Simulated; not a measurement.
# Slab bands of Y(0001), 11 layers

Wanted: the bands of Y(0001), 11 layers, and its levels against the vacuum.

Calculated with an electronic-structure code; plane-wave DFT, PBEsol, built-in PAW, in the first sound run; inputs show where later runs differ.

## (1) Starting point

The cell holds 11 atoms: 11 Y. Its edges and angles: a = 3.650 Å, b = 3.650 Å, c = 46.671 Å, α = 90.0°, β = 90.0°, γ = 60.0°. Vacuum lies along c.

Structure file:

```cif
data_structure
_symmetry_space_group_name_H-M 'P 1'
_symmetry_Int_Tables_number 1
_cell_length_a 3.6500
_cell_length_b 3.6500
_cell_length_c 46.6707
_cell_angle_alpha 90.000
_cell_angle_beta 90.000
_cell_angle_gamma 60.000
_cell_volume 538.47
loop_
_atom_site_label
_atom_site_type_symbol
_atom_site_fract_x
_atom_site_fract_y
_atom_site_fract_z
_atom_site_occupancy
Y1 Y 0.00000 0.00000 0.19284 1
Y2 Y 0.66667 0.66667 0.25427 1
Y3 Y 0.00000 0.00000 0.31570 1
Y4 Y 0.66667 0.66667 0.37714 1
Y5 Y 0.00000 0.00000 0.43857 1
Y6 Y 0.66667 0.66667 0.50000 1
Y7 Y 0.00000 0.00000 0.56143 1
Y8 Y 0.66667 0.66667 0.62286 1
Y9 Y 0.00000 0.00000 0.68430 1
Y10 Y 0.66667 0.66667 0.74573 1
Y11 Y 0.00000 0.00000 0.80716 1
```

## (2) Relaxation

The structure is relaxed first, because levels and dipoles at a surface follow the positions of the outer atoms.

input.yaml reads:

```yaml
crystal:
  lattice:
    - [3.65, 0.0, 0.0]
    - [1.825, 3.1609927238, 0.0]
    - [0.0, 0.0, 46.67075]
  atoms:
    - { symbol: "Y", position: [0.0, 0.0, 0.1928402693] }
    - { symbol: "Y", position: [0.6666666667, 0.6666666667, 0.2542722155] }
    - { symbol: "Y", position: [0.0, 0.0, 0.3157041616] }
    - { symbol: "Y", position: [0.6666666667, 0.6666666667, 0.3771361077] }
    - { symbol: "Y", position: [0.0, 0.0, 0.4385680539] }
    - { symbol: "Y", position: [0.6666666667, 0.6666666667, 0.5] }
    - { symbol: "Y", position: [0.0, 0.0, 0.5614319461] }
    - { symbol: "Y", position: [0.6666666667, 0.6666666667, 0.6228638923] }
    - { symbol: "Y", position: [0.0, 0.0, 0.6842958384] }
    - { symbol: "Y", position: [0.6666666667, 0.6666666667, 0.7457277845] }
    - { symbol: "Y", position: [0.0, 0.0, 0.8071597307] }
kpoints:
  mp_grid: { grid: [12, 12, 1] }
hamiltonian:
  xc: pbesol
scf:
  occupations: { method: fermi_dirac, width: 0.1 }
  convergence: { dr2_threshold: 1.0e-08 }
efield:
  axis: 3
  dipole_correction: true
  ramp_position: 0.97
  ramp_width: 0.06
relax:
  f_tol: 0.01
  max_steps: 60
  constraints: [{ sites: [3, 4, 5, 6, 7] }]
output:
  write_potential: true
  write_density: true
  volumetric_format: npy
```

Started as:

```sh
$ dft run input.yaml --threads 4 --pin off --max-ram 6144MiB --backend cpu --events-out ev --progress --plain --runs-dir out
```

Numbers of over 12 decimals in the logs are rounded to 6 here.

Log:

```text
Engine: dft, aarch64-unknown-linux-gnu
Pseudopotentials: kind: paw
Pseudopotential: Y, paw, valence charge 11, recommended cutoff 420 eV (normal), Y.paw
Functional definition: PBEsol
  exchange = pbesol_x
  correlation = pbesol_c
Crystal: 11 atoms, lattice volume = 538.470 Å³
Basis set: ecut = 420 eV, 10355 PW (Γ), exchange–correlation on 50×50×640 points (8 copies of the dense FFT grid, shifted against one another)
Bands: 73, of which v1, the nominal top of the filled ones, is band 61 counted from 1 (60 counted from 0)
Symmetry: 6 space group operations
k-points: 19 of 144 (time reversal used)
Non-local potential: Y, projectors of the file, l = 0: 3, l = 1: 2, l = 2: 2, l = 3: 1
PAW form: soft (Blöchl's): semilocal exchange-correlation on the pseudo side does not see the compensation charge
PAW frozen core: Y, regenerated for the run's functional, and the local potential with it (the file was generated under x = pbe(κ = 0.804, μ = 0.219515), c = pbe(β = 0.066725))
PAW one-centre angular grid: Y, 590 points (default); XC on 64 Gauss nodes
Initial density: superposition of atomic densities (neutral atoms: chi_scale 0, normalization atom), corrected by the library's trained network
Initial wavefunctions: pseudopotential atomic-orbital guess
Functional: x = pbesol(κ = 0.804, μ = 0.123457), c = pbesol(β = 0.046)
SCF iter   1: F=—  HF=-41744.430486 eV  |F-HF|=—  |Δ(HF+E_count)|=         —  Δρ=2.45e-3  dr2=3.74e-1  ethr=1.77e-3  p=-0.000 e·Å  D=-9.40e-14 V/Å  ΔV_dip=0.00 eV  dr2_dipole=1.02e-7  V_vac-E_F(+/−)=3.09/3.09 eV  ⟨swp⟩=8.0  Hψ=12922  notcnv=0
efield: sawtooth ramp at fractional position 0.9700 (set: `efield.ramp_position`, or a place that a band, a saddle search or an elastic batch's reference lends), width 0.0600; the density the first Hamiltonian is built on has a dipole p = -0.000 e·Å; the dipole correction subtracts the counter field D = -9.40e-14 V/Å, which shifts the + side's vacuum level by +0.00 eV against the − side's; the planar-averaged density in the ramp window peaks in size at 7.1e-5 e/Å³
automatic band count: the SCF goes on with 85 bands, as 73 were too few: the levels above may hold too much charge
preconditioner: auto → LDOS  [metal: Δε(μ)=0.015 eV  Ē_g=2.566 eV  σ=0.100 eV  W_gap=0.04  n_scr=96 (ndim 8)  ℏωp=9.2 eV  f_vac=0.291  D(μ)=23.40/eV (n_scr^D=214)  β→1.0]
SCF iter   2: F=—  HF=-41744.422352 eV  |F-HF|=—  |Δ(HF+E_count)|=   8.13e-3  Δρ=6.97e-4  dr2=1.75e-2  ethr=3.09e-4  p=-0.000 e·Å  D=-3.63e-7 V/Å  ΔV_dip=0.00 eV  dr2_dipole=8.61e-8  V_vac-E_F(+/−)=3.33/3.33 eV  ⟨swp⟩=1.8  Hψ=1998  notcnv=0
SCF iter   3: F=—  HF=-41744.421511 eV  |F-HF|=—  |Δ(HF+E_count)|=   8.41e-4  Δρ=3.32e-4  dr2=3.93e-3  ethr=1.45e-5  p=-0.000 e·Å  D=-3.68e-7 V/Å  ΔV_dip=0.00 eV  dr2_dipole=2.65e-9  V_vac-E_F(+/−)=3.37/3.37 eV  ⟨swp⟩=2.0  Hψ=2467  notcnv=0
SCF iter   4: F=—  HF=-41744.421284 eV  |F-HF|=—  |Δ(HF+E_count)|=   2.27e-4  Δρ=9.38e-5  dr2=5.26e-4  ethr=3.25e-6  p=0.000 e·Å  D=6.23e-7 V/Å  ΔV_dip=-0.00 eV  dr2_dipole=6.65e-9  V_vac-E_F(+/−)=3.39/3.39 eV  ⟨swp⟩=2.1  Hψ=1821  notcnv=0
SCF iter   5: F=—  HF=-41744.421297 eV  |F-HF|=—  |Δ(HF+E_count)|=   1.30e-5  Δρ=3.10e-5  dr2=7.78e-5  ethr=4.35e-7  p=0.000 e·Å  D=2.00e-7 V/Å  ΔV_dip=-0.00 eV  dr2_dipole=5.03e-10  V_vac-E_F(+/−)=3.40/3.40 eV  ⟨swp⟩=1.4  Hψ=1641  notcnv=0
SCF iter   6: F=—  HF=-41744.421306 eV  |F-HF|=—  |Δ(HF+E_count)|=   8.58e-6  Δρ=1.44e-5  dr2=1.31e-5  ethr=6.43e-8  p=0.000 e·Å  D=2.76e-7 V/Å  ΔV_dip=-0.00 eV  dr2_dipole=3.45e-11  V_vac-E_F(+/−)=3.42/3.42 eV  ⟨swp⟩=2.1  Hψ=1681  notcnv=0
SCF iter   7: F=—  HF=-41744.421302 eV  |F-HF|=—  |Δ(HF+E_count)|=   3.38e-6  Δρ=4.90e-6  dr2=6.59e-7  ethr=1.08e-8  p=-0.000 e·Å  D=-2.05e-8 V/Å  ΔV_dip=0.00 eV  dr2_dipole=7.11e-11  V_vac-E_F(+/−)=3.42/3.42 eV  ⟨swp⟩=1.8  Hψ=1711  notcnv=0
SCF iter   8: F=—  HF=-41744.421544 eV  |F-HF|=—  |Δ(HF+E_count)|=   2.42e-4  Δρ=1.92e-6  dr2=5.93e-8  ethr=5.45e-10  p=-0.000 e·Å  D=-1.14e-8 V/Å  ΔV_dip=0.00 eV  dr2_dipole=1.15e-12  V_vac-E_F(+/−)=3.42/3.42 eV  ⟨swp⟩=2.2  Hψ=2011  notcnv=0
SCF iter   9: F=—  HF=-41744.421544 eV  |F-HF|=—  |Δ(HF+E_count)|=   1.21e-8  Δρ=9.25e-7  dr2=3.90e-8  ethr=8.26e-12  p=-0.000 e·Å  D=-2.99e-8 V/Å  ΔV_dip=0.00 eV  dr2_dipole=8.27e-14  V_vac-E_F(+/−)=3.42/3.42 eV  ⟨swp⟩=9.1  Hψ=9444  notcnv=0
SCF iter  10: F=-41744.421544 eV  HF=-41744.421544 eV  |F-HF|=1.10e-9  |Δ(HF+E_count)|=  2.76e-10  Δρ=3.14e-7  dr2=1.70e-9  ethr=8.26e-12  p=-0.000 e·Å  D=-1.01e-8 V/Å  ΔV_dip=0.00 eV  dr2_dipole=2.47e-12  V_vac-E_F(+/−)=3.42/3.42 eV  ⟨swp⟩=7.0  Hψ=8599  notcnv=0
SCF 1 converged in 10 iterations: F = -41744.421544 eV  dr2 = 1.70e-9
  greatest PAW one-centre occupation: 0.993 electrons in one spin orbital (limit 2), on the Y atom at site 0 (counted from 0), in its partial waves of l = 0
relax step   1: F+E_penalty+E_count = -41744.42154376 eV  Δ(F+E_penalty+E_count) = +0.000e0 eV  max|allowed force component| = 3.164e-1 eV/Å  Δτ_max = 0.0000 Å  (10 SCF iters, accepted)
Bands: 85, of which v1, the nominal top of the filled ones, is band 61 counted from 1 (60 counted from 0)
Initial density: handed on by an earlier stage of this run
Initial wavefunctions: those handed on with the density
iter 1 solved again at ethr=2.07e-3 eV; its pass at ethr=3.10e-3 eV (dr2=2.51e0 eV) is discarded
SCF iter   1: F=—  HF=-41744.581068 eV  |F-HF|=—  |Δ(HF+E_count)|=         —  Δρ=4.70e-3  dr2=2.53e0  ethr=2.07e-3  p=-0.000 e·Å  D=-1.01e-8 V/Å  ΔV_dip=0.00 eV  dr2_dipole=8.44e-12  V_vac-E_F(+/−)=3.46/3.46 eV  ⟨swp⟩=1.0  Hψ=5408  notcnv=0
efield: sawtooth ramp at fractional position 0.9700 (set: `efield.ramp_position`, or a place that a band, a saddle search or an elastic batch's reference lends), width 0.0600; the density the first Hamiltonian is built on has a dipole p = -0.000 e·Å; the dipole correction subtracts the counter field D = -1.01e-8 V/Å, which shifts the + side's vacuum level by +0.00 eV against the − side's; the planar-averaged density in the ramp window peaks in size at 1.4e-6 e/Å³
preconditioner: auto → LDOS  [metal: Δε(μ)=0.020 eV  Ē_g=2.602 eV  σ=0.100 eV  W_gap=0.05  n_scr=96 (ndim 8)  ℏωp=9.2 eV  f_vac=0.301  D(μ)=21.05/eV (n_scr^D=200)  β→1.0]
SCF iter   2: F=—  HF=-41744.501170 eV  |F-HF|=—  |Δ(HF+E_count)|=   7.99e-2  Δρ=2.02e-3  dr2=1.71e-1  ethr=2.07e-3  p=-0.000 e·Å  D=-1.41e-7 V/Å  ΔV_dip=0.00 eV  dr2_dipole=1.13e-9  V_vac-E_F(+/−)=3.24/3.24 eV  ⟨swp⟩=2.5  Hψ=1805  notcnv=0
[...]
SCF iter  11: F=-41744.500450 eV  HF=-41744.500450 eV  |F-HF|=2.87e-9  |Δ(HF+E_count)|=   1.25e-9  Δρ=3.44e-7  dr2=4.08e-9  ethr=8.26e-12  p=0.000 e·Å  D=4.70e-9 V/Å  ΔV_dip=-0.00 eV  dr2_dipole=1.48e-12  V_vac-E_F(+/−)=3.41/3.41 eV  ⟨swp⟩=8.3  Hψ=8709  notcnv=0
SCF 3 converged in 11 iterations: F = -41744.500450 eV  dr2 = 4.08e-9
relax step   3: F+E_penalty+E_count = -41744.50044954 eV  Δ(F+E_penalty+E_count) = -1.104e-2 eV  max|allowed force component| = 1.145e-2 eV/Å  Δτ_max = 0.1421 Å  (11 SCF iters, accepted)
SCF iter   1: F=—  HF=-41744.501295 eV  |F-HF|=—  |Δ(HF+E_count)|=         —  Δρ=5.62e-4  dr2=9.50e-2  ethr=7.19e-4  p=0.000 e·Å  D=4.70e-9 V/Å  ΔV_dip=-0.00 eV  dr2_dipole=8.79e-12  V_vac-E_F(+/−)=3.40/3.40 eV  ⟨swp⟩=2.2  Hψ=2378  notcnv=0
efield: sawtooth ramp at fractional position 0.9700 (set: `efield.ramp_position`, or a place that a band, a saddle search or an elastic batch's reference lends), width 0.0600; the density the first Hamiltonian is built on has a dipole p = 0.000 e·Å; the dipole correction subtracts the counter field D = 4.70e-9 V/Å, which shifts the + side's vacuum level by -0.00 eV against the − side's; the planar-averaged density in the ramp window peaks in size at 6.4e-7 e/Å³
preconditioner: auto → LDOS  [metal: Δε(μ)=0.011 eV  Ē_g=2.596 eV  σ=0.100 eV  W_gap=0.03  n_scr=96 (ndim 8)  ℏωp=9.2 eV  f_vac=0.303  D(μ)=22.55/eV (n_scr^D=214)  β→1.0]
SCF iter   2: F=—  HF=-41744.500448 eV  |F-HF|=—  |Δ(HF+E_count)|=   8.46e-4  Δρ=1.85e-4  dr2=1.25e-3  ethr=7.85e-5  p=0.000 e·Å  D=4.10e-8 V/Å  ΔV_dip=-0.00 eV  dr2_dipole=3.84e-12  V_vac-E_F(+/−)=3.42/3.42 eV  ⟨swp⟩=1.0  Hψ=1862  notcnv=0
SCF iter   3: F=—  HF=-41744.500448 eV  |F-HF|=—  |Δ(HF+E_count)|=   7.42e-7  Δρ=8.94e-5  dr2=2.87e-4  ethr=1.04e-6  p=0.000 e·Å  D=7.98e-8 V/Å  ΔV_dip=-0.00 eV  dr2_dipole=3.34e-12  V_vac-E_F(+/−)=3.41/3.41 eV  ⟨swp⟩=2.1  Hψ=2514  notcnv=0
SCF iter   4: F=—  HF=-41744.500425 eV  |F-HF|=—  |Δ(HF+E_count)|=   2.24e-5  Δρ=3.37e-5  dr2=2.59e-5  ethr=2.37e-7  p=0.000 e·Å  D=6.44e-8 V/Å  ΔV_dip=-0.00 eV  dr2_dipole=2.85e-12  V_vac-E_F(+/−)=3.41/3.41 eV  ⟨swp⟩=2.4  Hψ=2508  notcnv=0
SCF iter   5: F=—  HF=-41744.500434 eV  |F-HF|=—  |Δ(HF+E_count)|=   8.98e-6  Δρ=9.82e-6  dr2=1.77e-6  ethr=2.14e-8  p=0.000 e·Å  D=2.98e-8 V/Å  ΔV_dip=-0.00 eV  dr2_dipole=1.41e-12  V_vac-E_F(+/−)=3.41/3.41 eV  ⟨swp⟩=2.1  Hψ=2589  notcnv=0
SCF iter   6: F=—  HF=-41744.500676 eV  |F-HF|=—  |Δ(HF+E_count)|=   2.41e-4  Δρ=3.38e-6  dr2=3.82e-7  ethr=1.46e-9  p=0.000 e·Å  D=1.58e-8 V/Å  ΔV_dip=-0.00 eV  dr2_dipole=3.05e-12  V_vac-E_F(+/−)=3.41/3.41 eV  ⟨swp⟩=2.7  Hψ=2572  notcnv=0
SCF iter   7: F=—  HF=-41744.500676 eV  |F-HF|=—  |Δ(HF+E_count)|=   4.80e-8  Δρ=1.45e-6  dr2=8.83e-8  ethr=3.16e-10  p=0.000 e·Å  D=7.14e-9 V/Å  ΔV_dip=-0.00 eV  dr2_dipole=5.51e-15  V_vac-E_F(+/−)=3.41/3.41 eV  ⟨swp⟩=2.5  Hψ=2242  notcnv=0
SCF iter   8: F=—  HF=-41744.500676 eV  |F-HF|=—  |Δ(HF+E_count)|=   8.03e-9  Δρ=5.33e-7  dr2=1.78e-8  ethr=7.30e-11  p=0.000 e·Å  D=5.99e-9 V/Å  ΔV_dip=-0.00 eV  dr2_dipole=2.95e-12  V_vac-E_F(+/−)=3.41/3.41 eV  ⟨swp⟩=1.6  Hψ=1637  notcnv=0
SCF iter   9: F=-41744.500676 eV  HF=-41744.500676 eV  |F-HF|=8.08e-10  |Δ(HF+E_count)|=   1.14e-9  Δρ=1.59e-7  dr2=1.05e-9  ethr=8.26e-12  p=0.000 e·Å  D=2.42e-9 V/Å  ΔV_dip=-0.00 eV  dr2_dipole=8.99e-13  V_vac-E_F(+/−)=3.41/3.41 eV  ⟨swp⟩=8.1  Hψ=8267  notcnv=0
SCF 4 converged in 9 iterations: F = -41744.500676 eV  dr2 = 1.05e-9
relax step   4: F+E_penalty+E_count = -41744.50067572 eV  Δ(F+E_penalty+E_count) = -2.262e-4 eV  max|allowed force component| = 3.077e-3 eV/Å  Δτ_max = 0.0167 Å  (9 SCF iters, accepted)
NSCF: frozen V_eff on 19 k-points
the band table was solved once a step of the walk had ended and its energy, with any forces and stress, was formed, with the checks that follow a solve (6982 applications of the Hamiltonian). They found nothing against the state; the energy, forces and stress were not computed again (output.eigenvalues in the input reference)
WARN: The output density's exchange-correlation potential varies sharply where the density is thin. Do not read a vacuum level from v_tot or v_xc, or from such a field of the output density. On a cell that repeats whose density bears no net charge and no dipole along the vacuum's axis use v_es (v_loc + v_h of the components); under efield.dipole_correction with no amplitude use v_es + v_field, which holds any externa [...]
SCF converged after 9 iterations
Free energy (F): -41744.500676 eV
Harris-Foulkes:  -41744.500676 eV  (|F-HF|=8.08e-10)
Internal energy: -41743.782087 eV  (E = F + TS)
E sigma→0 (E₀):  -41744.141381 eV
Entropy (-TS):   -0.718589 eV (-65.326 meV/atom)
Fermi energy:    5.129749 eV
Dipole field:    D = 0.000001 V/Å  (p = 0.000002 e·Å, saw-weighted, corrected)
Work function:   Φ+ = 3.4068 eV   Φ− = 3.4068 eV
Levels:          The Fermi level and band energies are counted from a zero that moves with the ramp; work functions are not
--- Per-component energies (eV) ---
  E_band       = -1844.565124
  E_kinetic    = 3346.662896
  E_local      = -108023.169805  (includes V_loc(G=0)·N_el)
  E_nonlocal   = 569.994488
  E_hartree    = 52516.827782
  E_xc         = -1881.612554
  E_vxc        = -2170.225236  (∫ρ·V_xc dr)
  E_paw        = -30508.016448  (= ΣΔE_a)
  E_vpaw       = -601.473332  (= ΣTr[D̂ρ^β])
  E_aug_tail   = 0.000028  (compensation charges beyond the density's cutoff)
  E_efield     = 0.000000  (sawtooth field / dipole correction)
  E_vefield    = 0.000000  (∫n·V_field dr)
  E_ewald      = 42233.895026
  E_core_change = 1.636500  (= ΣΔE_core)
  E_smearing   = -0.718589  (= −TS)
  E_closure    = -0.000000  (closes the sum)
  Σ components = -41744.500676   (vs F -41744.500676, Δ=0.00e0)
--- Forces (eV/Å), atoms counted from 1 ---
  atom   1  Y      0.00000000    -0.00000000     0.00004727
  atom   2  Y     -0.00000000     0.00000000    -0.00115006
  atom   3  Y     -0.00000000    -0.00000000     0.00307661
  atom   4  Y     -0.00000000     0.00000000     0.16291741
  atom   5  Y      0.00000000    -0.00000000     0.00249131
  atom   6  Y      0.00000000     0.00000000    -0.00000014
  atom   7  Y     -0.00000000    -0.00000000    -0.00249120
  atom   8  Y     -0.00000000     0.00000000    -0.16291776
  atom   9  Y      0.00000000    -0.00000000    -0.00307657
  atom  10  Y     -0.00000000     0.00000000     0.00115038
  atom  11  Y     -0.00000000    -0.00000000    -0.00004761
  max |Σ_I F_I| component: 3.65e-7 eV/Å
--- Band table (eV; the first three rows and the last of 19) ---
  k-point 0: bands = [... 57 lower, 5.8523, 5.8631, 6.0836, 6.1267, 6.1993, 6.4456, 6.6274, 6.6274, ... 20 higher]
  k-point 1: bands = [... 57 lower, 5.6942, 5.7171, 5.9288, 5.9359, 6.0324, 6.3019, 6.4602, 6.4781, ... 20 higher]
  k-point 2: bands = [... 57 lower, 5.3395, 5.4299, 5.5298, 5.5525, 5.7229, 5.9613, 5.9925, 5.9941, ... 20 higher]
  k-point 18: bands = [... 57 lower, 4.6942, 4.6973, 4.7122, 4.7262, 4.7413, 4.7607, 5.0574, 5.0612, ... 20 higher]
--- Relaxed structure (4 steps of the walk, 4 accepted, 0 SCFs on fresh bases) ---
  F+E_penalty+E_count = -41744.50067572 eV   max|allowed force component| = 3.077e-3 eV/Å
  atoms:
    - { symbol: Y, position: [-1.853787614869849e-18, 3.707575229739697e-18, 0.199626] }
    - { symbol: Y, position: [0.666667, 0.666667, 0.257607] }
    - { symbol: Y, position: [-5.178173884300167e-19, 1.0356347768600342e-18, 0.317600] }
    - { symbol: Y, position: [0.666667, 0.666667, 0.377136] }
    - { symbol: Y, position: [0.0, 0.0, 0.438568] }
    - { symbol: Y, position: [0.666667, 0.666667, 0.500000] }
    - { symbol: Y, position: [0.0, 0.0, 0.561432] }
    - { symbol: Y, position: [0.666667, 0.666667, 0.622864] }
    - { symbol: Y, position: [5.178180701554365e-19, -1.035636140310873e-18, 0.682400] }
    - { symbol: Y, position: [0.666667, 0.666667, 0.742393] }
    - { symbol: Y, position: [1.853789608181481e-18, -3.707579216362962e-18, 0.800374] }
```

It took 85 s on 4 threads of Arm Neoverse V2, shared host; peak memory 1.6 GiB.

The steps of the relaxation:

| step | energy less that of the first step (eV) | largest force component (eV/Å) |
| --- | --- | --- |
| 1 | 0.0000 | 0.3164 |
| 2 | -0.0679 | 0.0695 |
| 3 | -0.0789 | 0.0115 |
| 4 | -0.0791 | 0.0031 |

The run keeps the 6 symmetry operations that it works with, so distortions that break them were not tested.

The atoms that moved most (Å):

| atom | dx | dy | dz | length |
| --- | --- | --- | --- | --- |
| Y11 | 0.000 | 0.000 | -0.317 | 0.317 |
| Y1 | 0.000 | 0.000 | 0.317 | 0.317 |
| Y10 | 0.000 | 0.000 | -0.156 | 0.156 |
| Y2 | 0.000 | 0.000 | 0.156 | 0.156 |
| Y9 | 0.000 | 0.000 | -0.088 | 0.088 |
| Y3 | 0.000 | 0.000 | 0.088 | 0.088 |

The relaxed structure:

```cif
data_structure
_symmetry_space_group_name_H-M 'P 1'
_symmetry_Int_Tables_number 1
_cell_length_a 3.6500
_cell_length_b 3.6500
_cell_length_c 46.6707
_cell_angle_alpha 90.000
_cell_angle_beta 90.000
_cell_angle_gamma 60.000
_cell_volume 538.47
loop_
_atom_site_label
_atom_site_type_symbol
_atom_site_fract_x
_atom_site_fract_y
_atom_site_fract_z
_atom_site_occupancy
Y1 Y 0.00000 0.00000 0.19963 1
Y2 Y 0.66667 0.66667 0.25761 1
Y3 Y 0.00000 0.00000 0.31760 1
Y4 Y 0.66667 0.66667 0.37714 1
Y5 Y 0.00000 0.00000 0.43857 1
Y6 Y 0.66667 0.66667 0.50000 1
Y7 Y 0.00000 0.00000 0.56143 1
Y8 Y 0.66667 0.66667 0.62286 1
Y9 Y 0.00000 0.00000 0.68240 1
Y10 Y 0.66667 0.66667 0.74239 1
Y11 Y 0.00000 0.00000 0.80037 1
```

Numbers from this step:

```yaml
energy_at_zero_smearing: -41744.1414 eV
work_function_upper_face: 3.407 eV
```

The relaxation took 4 steps and lowered the energy by 0.079 eV; the largest force on the free atoms ends at 0.0031 eV/Å.

The work function of the upper face is 3.41 eV.

[end of part 1 of 3]

[Logs are printed without paths, hosts, clocks, repeated set-up lines and the standing remarks that a program may print on its own settings, such as how far it seeks lower states.]

[Hosts, paths, dates, database ids (printed as entryN), source tags and the programs' standing remarks are cut or masked in the printed files.]

[Maps of the electrostatic potential energy from the program leave out the sawtooth potential of an applied field or a dipole correction, so their vacuum need not be flat; planar profiles and work functions include it.]
